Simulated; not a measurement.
# 1T-HgF2 monolayer in a perpendicular field, part 2 of 4

Aim: how the 1T-HgF2 monolayer screens a field along its normal, and what the field does to its bands. A positive field points along +c.

Plane-wave DFT, PBE-D3(BJ), built-in PAW (the session's first sound run).

So far, gap on the k-mesh (eV): step 2 (relaxation) 1.86.

**3. Atoms held, field 0, start network**

A sawtooth potential applies the field, turning back in the middle of the vacuum. With the dipole correction the typed value is the field outside the slab. The induced dipole is small, so the SCF threshold is tight.

The cell differs from the one that the last finished run ended in (c 35.393 → 20.029 Å).

Contents of input.yaml:

```yaml
crystal:
  lattice:
    - [3.6658962424, 0.0, 0.0]
    - [-1.8329481212, 3.1747592735, 0.0]
    - [0.0, 0.0, 20.0292834572]
  atoms:
    - { symbol: F, position: [0.6666666667, 0.3333333333, 0.4493420855] }
    - { symbol: Hg, position: [0.0, 0.0, 0.5] }
    - { symbol: F, position: [0.3333333333, 0.6666666667, 0.5506579145] }
kpoints:
  mp_grid: { grid: [18, 18, 1] }
  band_path:
    path: [[0, 0, 0], [0.5, 0, 0], [0.33333333, 0.33333333, 0], [0, 0, 0]]
    npoints: 16
hamiltonian:
  xc: pbe
  dispersion: d3bj
scf:
  occupations: { method: fermi_dirac, width: 0.05 }
  convergence: { dr2_threshold: 1.0e-10 }
efield:
  axis: 3
  dipole_correction: true
  ramp_position: 0.97
  ramp_width: 0.06
  amplitude: 0
output:
  dos: { projected: true, e_range: [-6, 5] }
  bader: true
  write_potential: true
  write_density: true
  volumetric_format: npy
  elf: true
```

Command:

```sh
$ dft run input.yaml --threads 2 --pin off --max-ram 3072MiB --backend cpu --events-out ev --progress --plain --runs-dir out
```

Numbers of over 12 decimals in the logs are rounded to 6 here.

Output:

```text
[...]
Crystal: 3 atoms, lattice volume = 233.108 Å³
Basis set: ecut = 420 eV, 4531 PW (Γ)
Bands: 21, of which v1, the nominal top of the filled ones, is band 17 counted from 1 (16 counted from 0)
Symmetry: 6 space group operations
k-points: 37 of 324 (time reversal used)
[...]
SCF iter   1: F=—  HF=-15428.904973 eV  |F-HF|=—  |Δ(HF+E_count)|=         —  Δρ=1.02e-3  dr2=1.17e-3  ethr=1.77e-3  p=0.000 e·Å  D=9.48e-14 V/Å  ΔV_dip=-0.00 eV  dr2_dipole=2.55e-14  V_vac-E_F(+/−)=7.10/7.10 eV  ⟨swp⟩=6.8  Hψ=4043  notcnv=0
efield: sawtooth ramp at fractional position 0.9700 (set: `efield.ramp_position`, or a place that a band, a saddle search or an elastic batch's reference lends), width 0.0600; the density the first Hamiltonian is built on has a dipole p = 0.000 e·Å; the dipole correction subtracts the counter field D = 9.48e-14 V/Å, which shifts the + side's vacuum level by -0.00 eV against the − side's; the planar-averaged density in the ramp window peaks in size at 3.3e-6 e/Å³
[...]
SCF iter   2: F=—  HF=-15428.907583 eV  |F-HF|=—  |Δ(HF+E_count)|=   2.61e-3  Δρ=4.74e-4  dr2=3.36e-4  ethr=3.45e-6  p=-0.000 e·Å  D=-2.03e-8 V/Å  ΔV_dip=0.00 eV  dr2_dipole=4.54e-12  V_vac-E_F(+/−)=7.14/7.14 eV  ⟨swp⟩=2.8  Hψ=1937  notcnv=0
[...]
SCF iter   9: F=-15428.908939 eV  HF=-15428.908939 eV  |F-HF|=5.46e-12  |Δ(HF+E_count)|=   1.91e-9  Δρ=1.88e-7  dr2=5.41e-11  ethr=1.00e-12  p=0.000 e·Å  D=3.68e-7 V/Å  ΔV_dip=-0.00 eV  dr2_dipole=1.03e-12  V_vac-E_F(+/−)=7.20/7.20 eV  ⟨swp⟩=3.8  Hψ=2778  notcnv=0
SCF 1 converged in 9 iterations: F = -15428.908939 eV  dr2 = 5.41e-11
[...]
NSCF: frozen V_eff on 49 k-points
efield: sawtooth ramp at fractional position 0.9700 (kept from the solve that this one continues, or follows in the run), width 0.0600; the density the first Hamiltonian is built on has a dipole p = 0.000 e·Å; the dipole correction subtracts the counter field D = 3.68e-7 V/Å, which shifts the + side's vacuum level by -0.00 eV against the − side's; the planar-averaged density in the ramp window peaks in size at 3.3e-6 e/Å³
[...]
SCF converged after 9 iterations
Free energy (F): -15428.908939 eV
[...]
Internal energy: -15428.908939 eV  (E = F + TS)
E sigma→0 (E₀):  -15428.908939 eV
Fermi energy:    -4.402862 eV
Dipole field:    D = -0.000001 V/Å  (p = -0.000001 e·Å, saw-weighted, corrected)
Work function:   Φ+ = 7.1963 eV   Φ− = 7.1964 eV
Levels:          The Fermi level and band energies are counted from a zero that moves with the ramp; work functions are not
[...]
--- Band table (eV; the first three rows and the last of 37) ---
  k-point 0: bands = [... 13 lower, -7.2916, -6.9276, -5.3901, -5.3901, -3.5297, 1.0618, 2.5414, 3.1122]
  k-point 1: bands = [... 13 lower, -7.1385, -6.9127, -5.4372, -5.4024, -3.4538, 1.1221, 2.5841, 3.1611]
  k-point 2: bands = [... 13 lower, -7.0216, -6.8730, -5.5690, -5.4357, -3.2353, 1.2965, 2.7113, 3.3070]
  k-point 36: bands = [... 13 lower, -7.3474, -7.3474, -6.0031, -6.0031, -0.5027, 4.3704, 4.5735, 4.5735]
--- Bader charges: 3 sites ---
  site symbol  charge [e]  shift [e]
     0      F     -0.6295     0.0011
     1     Hg      1.2590     0.0022
     2      F     -0.6295     0.0011
  estimated error of the sums over rays = 2.8e-4 e
```

Elapsed: 19 s, on 2 threads of Intel Xeon Platinum 8375C at 2.90GHz (Ice Lake), shared host; peak memory 0.58 GiB.

The column dr2 measures how far the density is from self-consistency, as an energy; F and HF (Harris–Foulkes) agree once it is small.

This step gave:

* dipole along the normal: -1.16e-6 e·Å
* gap along the path: 1.860 eV
* smallest direct gap along the path: 1.860 eV
* ionisation energy, upper face: 8.183 eV
* electron affinity, upper face: 6.323 eV
* gap, the smaller of path and mesh: 1.860 eV

Running mean over a fixed 2.5 Å (it still follows the layers) of the planar mean; the ramp of the sawtooth is left out. The electron's electrostatic potential energy less the Fermi level by z:

| z (Å) | electron's electrostatic potential energy less the Fermi level (eV) |
| --- | --- |
| 2.82 | 7.20 |
| 3.26 | 7.20 |
| 3.56 | 7.20 |
| 4.01 | 7.20 |
| 4.30 | 7.20 |
| 4.75 | 7.20 |
| 5.19 | 7.20 |
| 5.49 | 7.20 |
| 5.93 | 7.19 |
| 6.38 | 7.19 |
| 6.68 | 7.17 |
| 7.12 | 7.03 |
| 7.42 | 6.60 |
| 7.86 | 5.19 |
| 8.31 | 3.06 |
| 8.61 | 1.41 |
| 9.05 | -1.16 |
| 9.50 | -3.38 |
| 9.79 | -4.35 |
| 10.24 | -4.35 |
| 10.53 | -3.38 |
| 10.98 | -1.16 |
| 11.42 | 1.41 |
| 11.72 | 3.06 |
| 12.17 | 5.19 |
| 12.61 | 6.60 |
| 12.91 | 7.03 |
| 13.35 | 7.17 |
| 13.65 | 7.19 |
| 14.09 | 7.19 |
| 14.54 | 7.20 |
| 14.84 | 7.20 |
| 15.28 | 7.20 |
| 15.73 | 7.20 |
| 16.02 | 7.20 |
| 16.47 | 7.20 |
| 16.77 | 7.20 |
| 17.21 | 7.20 |

The density of states has structure finer than the step of the table below, so its rows give means over 0.2 eV, whole bins alone (the curve runs from -6 to 2.85 eV). Peaks (eV: height): -4.84: 12.9, -4.65: 15.7, -4.43: 14.4, -2.88: 21.2, -2.39: 14.5, -1.70: 34.8, -1.15: 13.8.

Table of density of states by energy, zero at the Fermi level of the run, which the smearing sets inside the gap; means over each step:

energy (eV), density of states (states/eV a cell) and a bar:
```
     -5.8        7.0 #######################
     -5.6        8.1 ###########################
     -5.4        5.7 ###################
     -5.2        2.1 #######
     -5.0        4.8 ################
     -4.8        6.8 ######################
     -4.6        9.1 ##############################
     -4.4        5.7 ###################
     -4.2        1.2 ####
     -4.0        2.2 #######
     -3.8        3.8 ############
     -3.6        2.0 ######
     -3.4        2.9 ##########
     -3.2        4.6 ###############
     -3.0        7.1 #######################
     -2.8        5.6 ###################
     -2.6        5.1 #################
     -2.4        4.9 ################
     -2.2        0.0 
     -2.0        0.0 
     -1.8        2.6 #########
     -1.6        5.5 ##################
     -1.4        3.3 ###########
     -1.2        6.5 #####################
     -1.0        1.4 #####
     -0.8        0.0 
     -0.6        0.0 
     -0.4        0.0 
     -0.2        0.0 
      0.0        0.0 
      0.2        0.0 
      0.4        0.0 
      0.6        0.0 
      0.8        0.0 
      1.0        0.3 #
      1.2        0.3 #
      1.4        0.3 #
      1.6        0.4 #
      1.8        0.4 #
      2.0        0.4 #
      2.2        0.5 #
      2.4        0.5 ##
      2.6        0.5 ##
```

Projected DOS per atom over height of the atomic layer and energy from the Fermi level. Layers: F Hg F from below.

Ten even steps from '_' (0.00 states/eV) to '@' (6.72 states/eV), each cell a mean:
```
______
______
______
______
______
______
______
______
______
______
::::::
::..::
______
--__--
--..--
..__..
..::..
__..__
__@@__
..++..
..++..
..**..
```
Columns: height of the atomic layer (Å) from 9 to 11.0; rows upwards: energy from the Fermi level (eV) from -5.96 to 2.86.

The electronic bands at the labelled points (eV, zero at the Fermi level of the run, which the smearing sets inside the gap):

| point | band 14 | band 15 | band 16 | band 17 | band 18 | band 19 | band 20 | band 21 |
| --- | --- | --- | --- | --- | --- | --- | --- | --- |
| Γ | -2.89 | -2.52 | -0.99 | -0.99 | 0.87 | 5.46 | 6.94 | 7.52 |
| halfway | -2.72 | -2.39 | -1.62 | -1.13 | 2.14 | 6.51 | 7.76 | 8.36 |
| M | -3.53 | -2.71 | -1.69 | -1.14 | 3.60 | 7.23 | 8.38 | 10.03 |
| halfway | -3.04 | -2.77 | -1.69 | -1.35 | 3.73 | 7.75 | 8.53 | 10.17 |
| K | -2.94 | -2.94 | -1.60 | -1.60 | 3.90 | 8.77 | 8.98 | 8.98 |
| halfway | -2.78 | -2.40 | -1.67 | -1.25 | 2.47 | 6.83 | 7.99 | 8.60 |
| Γ | -2.89 | -2.52 | -0.99 | -0.99 | 0.87 | 5.46 | 6.94 | 7.52 |

Valence density in the ca plane at fractional y = 0.000, with atoms of Hg within 0.2 Å of it. It is the smooth field of the valence electrons, not physical close to the nuclei.

Ten steps, logarithmic in the rise over the least value, from '0' (0 e/Å³) to '9' (15 e/Å³), each cell a mean:
```
00000000000000000000258997410000000000000000
00000000000000000000136775210000000000000000
00000000000000000000113432100000000000000000
00000000000000000000111111110000000000000000
00000000000000000000111111110000000000000000
00000000000000000000111111110000000000000000
00000000000000000000112222100000000000000000
00000000000000000000124554200000000000000000
00000000000000000000147886310000000000000000
00000000000000000000258998410000000000000000
```
Columns run along c (16.0 Å, from fractional 0.08 to 0.87 of the cell), rows up along a (3.7 Å). Atoms in or near the plane, at fractional coordinates: Hg at (0.50, 0.00).

ELF in the ca plane at fractional y = 0.000, with atoms of Hg within 0.2 Å of it. It is the smooth field of the valence electrons, not physical close to the nuclei.

Values, 6 rows by 16 columns, each cell a mean:
```
0.00 0.00 0.00 0.00 0.00 0.00 0.01 0.23 0.54 0.38 0.05 0.00 0.00 0.00 0.00 0.00
0.00 0.00 0.00 0.00 0.00 0.00 0.02 0.10 0.26 0.16 0.05 0.00 0.00 0.00 0.00 0.00
0.00 0.00 0.00 0.00 0.00 0.00 0.09 0.26 0.08 0.21 0.17 0.02 0.00 0.00 0.00 0.00
0.00 0.00 0.00 0.00 0.00 0.00 0.07 0.19 0.10 0.16 0.13 0.01 0.00 0.00 0.00 0.00
0.00 0.00 0.00 0.00 0.00 0.00 0.01 0.12 0.37 0.22 0.03 0.00 0.00 0.00 0.00 0.00
0.00 0.00 0.00 0.00 0.00 0.00 0.02 0.26 0.59 0.41 0.07 0.00 0.00 0.00 0.00 0.00
```
Columns run along c (16.0 Å, from fractional 0.08 to 0.87 of the cell), rows up along a (3.7 Å). Atoms in or near the plane, at fractional coordinates: Hg at (0.50, 0.00).

Electrostatic potential energy in the ca plane at fractional y = 0.000, with atoms of Hg within 0.2 Å of it. With pseudopotentials it is smooth inside the atoms' cores, unlike the true potential.

Values in eV, 6 rows by 16 columns, each cell a mean:
```
  3   3   3   3   3   3   2  -8 -37 -22   1   3   3   3   3   3
  3   3   3   3   3   3   2  -1 -15  -5   2   3   3   3   3   3
  3   3   3   3   3   3   3   1  -1   0   2   3   3   3   3   3
  3   3   3   3   3   3   3   1  -2   0   2   3   3   3   3   3
  3   3   3   3   3   3   2  -3 -24 -11   1   3   3   3   3   3
  3   3   3   3   3   3   2 -10 -38 -24   0   3   3   3   3   3
```
Columns run along c (16.0 Å, from fractional 0.08 to 0.87 of the cell; values clipped at the 3rd and 97th percentile), rows up along a (3.7 Å). Atoms in or near the plane, at fractional coordinates: Hg at (0.50, 0.00).

The gap is 1.86 eV, with the valence edge 8.18 eV and the conduction edge 6.32 eV under the upper vacuum level. Spin-orbit coupling, left out in this run, matters for the bands of elements this heavy.

**4. Atoms held, field 0.05 V/Å**

Edit input.yaml of step 3 so:

```diff
@@ -25,6 +25,4 @@
   ramp_width: 0.06
-  amplitude: 0
+  amplitude: 0.05
 output:
-  dos: { projected: true, e_range: [-6, 5] }
-  bader: true
   write_potential: true
@@ -32,2 +30 @@
   volumetric_format: npy
-  elf: true
```

Output:

```text
[...]
Crystal: 3 atoms, lattice volume = 233.108 Å³
Basis set: ecut = 420 eV, 4531 PW (Γ)
Bands: 21, of which v1, the nominal top of the filled ones, is band 17 counted from 1 (16 counted from 0)
Symmetry: 6 space group operations
k-points: 37 of 324 (time reversal used)
[...]
--- Band table (eV; the first three rows and the last of 37) ---
  k-point 0: bands = [... 13 lower, -7.2916, -6.9276, -5.3901, -5.3901, -3.5298, 1.0596, 2.4796, 3.0879]
  k-point 1: bands = [... 13 lower, -7.1387, -6.9126, -5.4372, -5.4025, -3.4539, 1.1198, 2.5233, 3.1298]
  k-point 2: bands = [... 13 lower, -7.0219, -6.8727, -5.5690, -5.4357, -3.2354, 1.2940, 2.6537, 3.2541]
  k-point 36: bands = [... 13 lower, -7.3498, -7.3452, -6.0048, -6.0014, -0.5028, 4.3698, 4.5672, 4.5790]
[key lines of the parts left out:]
SCF converged after 11 iterations
Free energy (F): -15428.909140 eV
Fermi energy:    -4.402911 eV
Dipole field:    D = 0.006271 V/Å  (p = 0.008078 e·Å, saw-weighted, corrected)
```

Run time: 11 s. Hardware: 2 threads; peak memory 0.55 GiB.

The dipole is 0.00808 e·Å, and the gap 1.860 eV.

**5. Atoms held, field -0.05 V/Å**

Edit input.yaml of step 4 so:

```diff
@@ -25,3 +25,3 @@
   ramp_width: 0.06
-  amplitude: 0.05
+  amplitude: -0.05
 output:
```

Output:

```text
[...]
Crystal: 3 atoms, lattice volume = 233.108 Å³
Basis set: ecut = 420 eV, 4531 PW (Γ)
Bands: 21, of which v1, the nominal top of the filled ones, is band 17 counted from 1 (16 counted from 0)
Symmetry: 6 space group operations
k-points: 37 of 324 (time reversal used)
[...]
--- Band table (eV; the first three rows and the last of 37) ---
  k-point 0: bands = [... 13 lower, -7.2916, -6.9276, -5.3901, -5.3901, -3.5298, 1.0596, 2.4796, 3.0879]
  k-point 1: bands = [... 13 lower, -7.1387, -6.9126, -5.4372, -5.4025, -3.4539, 1.1198, 2.5233, 3.1298]
  k-point 2: bands = [... 13 lower, -7.0219, -6.8727, -5.5690, -5.4357, -3.2354, 1.2940, 2.6537, 3.2541]
  k-point 36: bands = [... 13 lower, -7.3498, -7.3452, -6.0048, -6.0014, -0.5028, 4.3698, 4.5672, 4.5790]
[key lines of the parts left out:]
SCF converged after 11 iterations
Free energy (F): -15428.909140 eV
Fermi energy:    -4.402911 eV
Dipole field:    D = -0.006271 V/Å  (p = -0.008078 e·Å, saw-weighted, corrected)
```

Run time: 15 s. Hardware: 2 threads; peak memory 0.55 GiB.

The dipole is -0.00808 e·Å, and the gap 1.860 eV.

**6. Single point, field 0.1 V/Å**

Edit input.yaml of step 5 so:

```diff
@@ -23,5 +23,5 @@
   dipole_correction: true
-  ramp_position: 0.97
-  ramp_width: 0.06
-  amplitude: -0.05
+  ramp_position: 0.9136
+  ramp_width: 0.1727
+  amplitude: 0.1
 output:
```

Output:

```text
[...]
Crystal: 3 atoms, lattice volume = 233.108 Å³
Basis set: ecut = 420 eV, 4531 PW (Γ)
Bands: 21, of which v1, the nominal top of the filled ones, is band 17 counted from 1 (16 counted from 0)
Symmetry: 6 space group operations
k-points: 37 of 324 (time reversal used)
[...]
--- Band table (eV; the first three rows and the last of 37) ---
  k-point 0: bands = [... 13 lower, -7.2918, -6.9274, -5.3901, -5.3901, -3.5300, 1.0528, 2.3545, 3.0616]
  k-point 1: bands = [... 13 lower, -7.1393, -6.9122, -5.4372, -5.4024, -3.4541, 1.1129, 2.3995, 3.1016]
  k-point 2: bands = [... 13 lower, -7.0229, -6.8720, -5.5690, -5.4357, -3.2356, 1.2865, 2.5340, 3.2208]
  k-point 36: bands = [... 13 lower, -7.3523, -7.3431, -6.0065, -5.9996, -0.5030, 4.3679, 4.5604, 4.5839]
[key lines of the parts left out:]
SCF converged after 11 iterations
Free energy (F): -15428.909746 eV
Fermi energy:    -4.403006 eV
Dipole field:    D = 0.012541 V/Å  (p = 0.016156 e·Å, saw-weighted, corrected)
```

Wall time 13 s (2 threads); peak memory 0.55 GiB.

The dipole is 0.0162 e·Å, and the gap 1.860 eV.

**7. Single point, field 0.2 V/Å**

Edit input.yaml of step 6 so:

```diff
@@ -25,3 +25,3 @@
   ramp_width: 0.1727
-  amplitude: 0.1
+  amplitude: 0.2
 output:
```

Output:

```text
[...]
Crystal: 3 atoms, lattice volume = 233.108 Å³
Basis set: ecut = 420 eV, 4531 PW (Γ)
Bands: 21, of which v1, the nominal top of the filled ones, is band 17 counted from 1 (16 counted from 0)
Symmetry: 6 space group operations
k-points: 37 of 324 (time reversal used)
[...]
--- Band table (eV; the first three rows and the last of 37) ---
  k-point 0: bands = [... 13 lower, -7.2928, -6.9268, -5.3902, -5.3902, -3.5311, 1.0229, 1.9903, 2.9059]
  k-point 1: bands = [... 13 lower, -7.1419, -6.9109, -5.4373, -5.4026, -3.4552, 1.0820, 2.0373, 2.9474]
  k-point 2: bands = [... 13 lower, -7.0271, -6.8692, -5.5691, -5.4358, -3.2367, 1.2529, 2.1779, 3.0704]
  k-point 36: bands = [... 13 lower, -7.3580, -7.3397, -6.0099, -5.9962, -0.5038, 4.3599, 4.5443, 4.5914]
[key lines of the parts left out:]
SCF converged after 11 iterations
Free energy (F): -15428.912170 eV
Fermi energy:    -4.403646 eV
Dipole field:    D = 0.025084 V/Å  (p = 0.032315 e·Å, saw-weighted, corrected)
```

The job ended after 11 s (2 threads; peak memory 0.55 GiB).

The dipole is 0.0323 e·Å, and the gap 1.859 eV.

**8. Single point, field 0.3 V/Å**

Edit input.yaml of step 7 so:

```diff
@@ -23,6 +23,8 @@
   dipole_correction: true
-  ramp_position: 0.9136
-  ramp_width: 0.1727
-  amplitude: 0.2
+  ramp_position: 0.91
+  ramp_width: 0.1799
+  amplitude: 0.3
 output:
+  dos: { projected: true, e_range: [-6, 5] }
+  bader: true
   write_potential: true
@@ -30 +32,2 @@
   volumetric_format: npy
+  elf: true
```

Output:

```text
[...]
Crystal: 3 atoms, lattice volume = 233.108 Å³
Basis set: ecut = 420 eV, 4531 PW (Γ)
Bands: 21, of which v1, the nominal top of the filled ones, is band 17 counted from 1 (16 counted from 0)
Symmetry: 6 space group operations
k-points: 37 of 324 (time reversal used)
[...]
k-point 2: bands = [... 13 lower, -7.0339, -6.8650, -5.5694, -5.4362, -3.2387, 1.1797, 1.7899, 2.8831]
  k-point 36: bands = [... 13 lower, -7.3645, -7.3370, -6.0134, -5.9929, -0.5052, 4.3463, 4.5250, 4.5957]
--- Bader charges: 3 sites ---
  site symbol  charge [e]  shift [e]
     0      F     -0.6371     0.0011
     1     Hg      1.2588     0.0022
     2      F     -0.6217     0.0011
  estimated error of the sums over rays = 2.7e-4 e
[key lines of the parts left out:]
SCF converged after 11 iterations
Free energy (F): -15428.916210 eV
Fermi energy:    -4.404777 eV
Dipole field:    D = 0.037634 V/Å  (p = 0.048482 e·Å, saw-weighted, corrected)
```

It took 21 s on 2 threads; peak memory 0.55 GiB; 42 s of CPU time.

The dipole is 0.0485 e·Å, and the gap 1.858 eV.

(Continued in part 3 of 4.)

[Logs are printed without paths, hosts, clocks, repeated set-up lines and the standing remarks that a program may print on its own settings, such as how far it seeks lower states.]

[Hosts, paths, dates, database ids (printed as entryN), source tags and the programs' standing remarks are cut or masked in the printed files.]

[Maps of the electrostatic potential energy from the program leave out the sawtooth potential of an applied field or a dipole correction, so their vacuum need not be flat; planar profiles and work functions include it.]
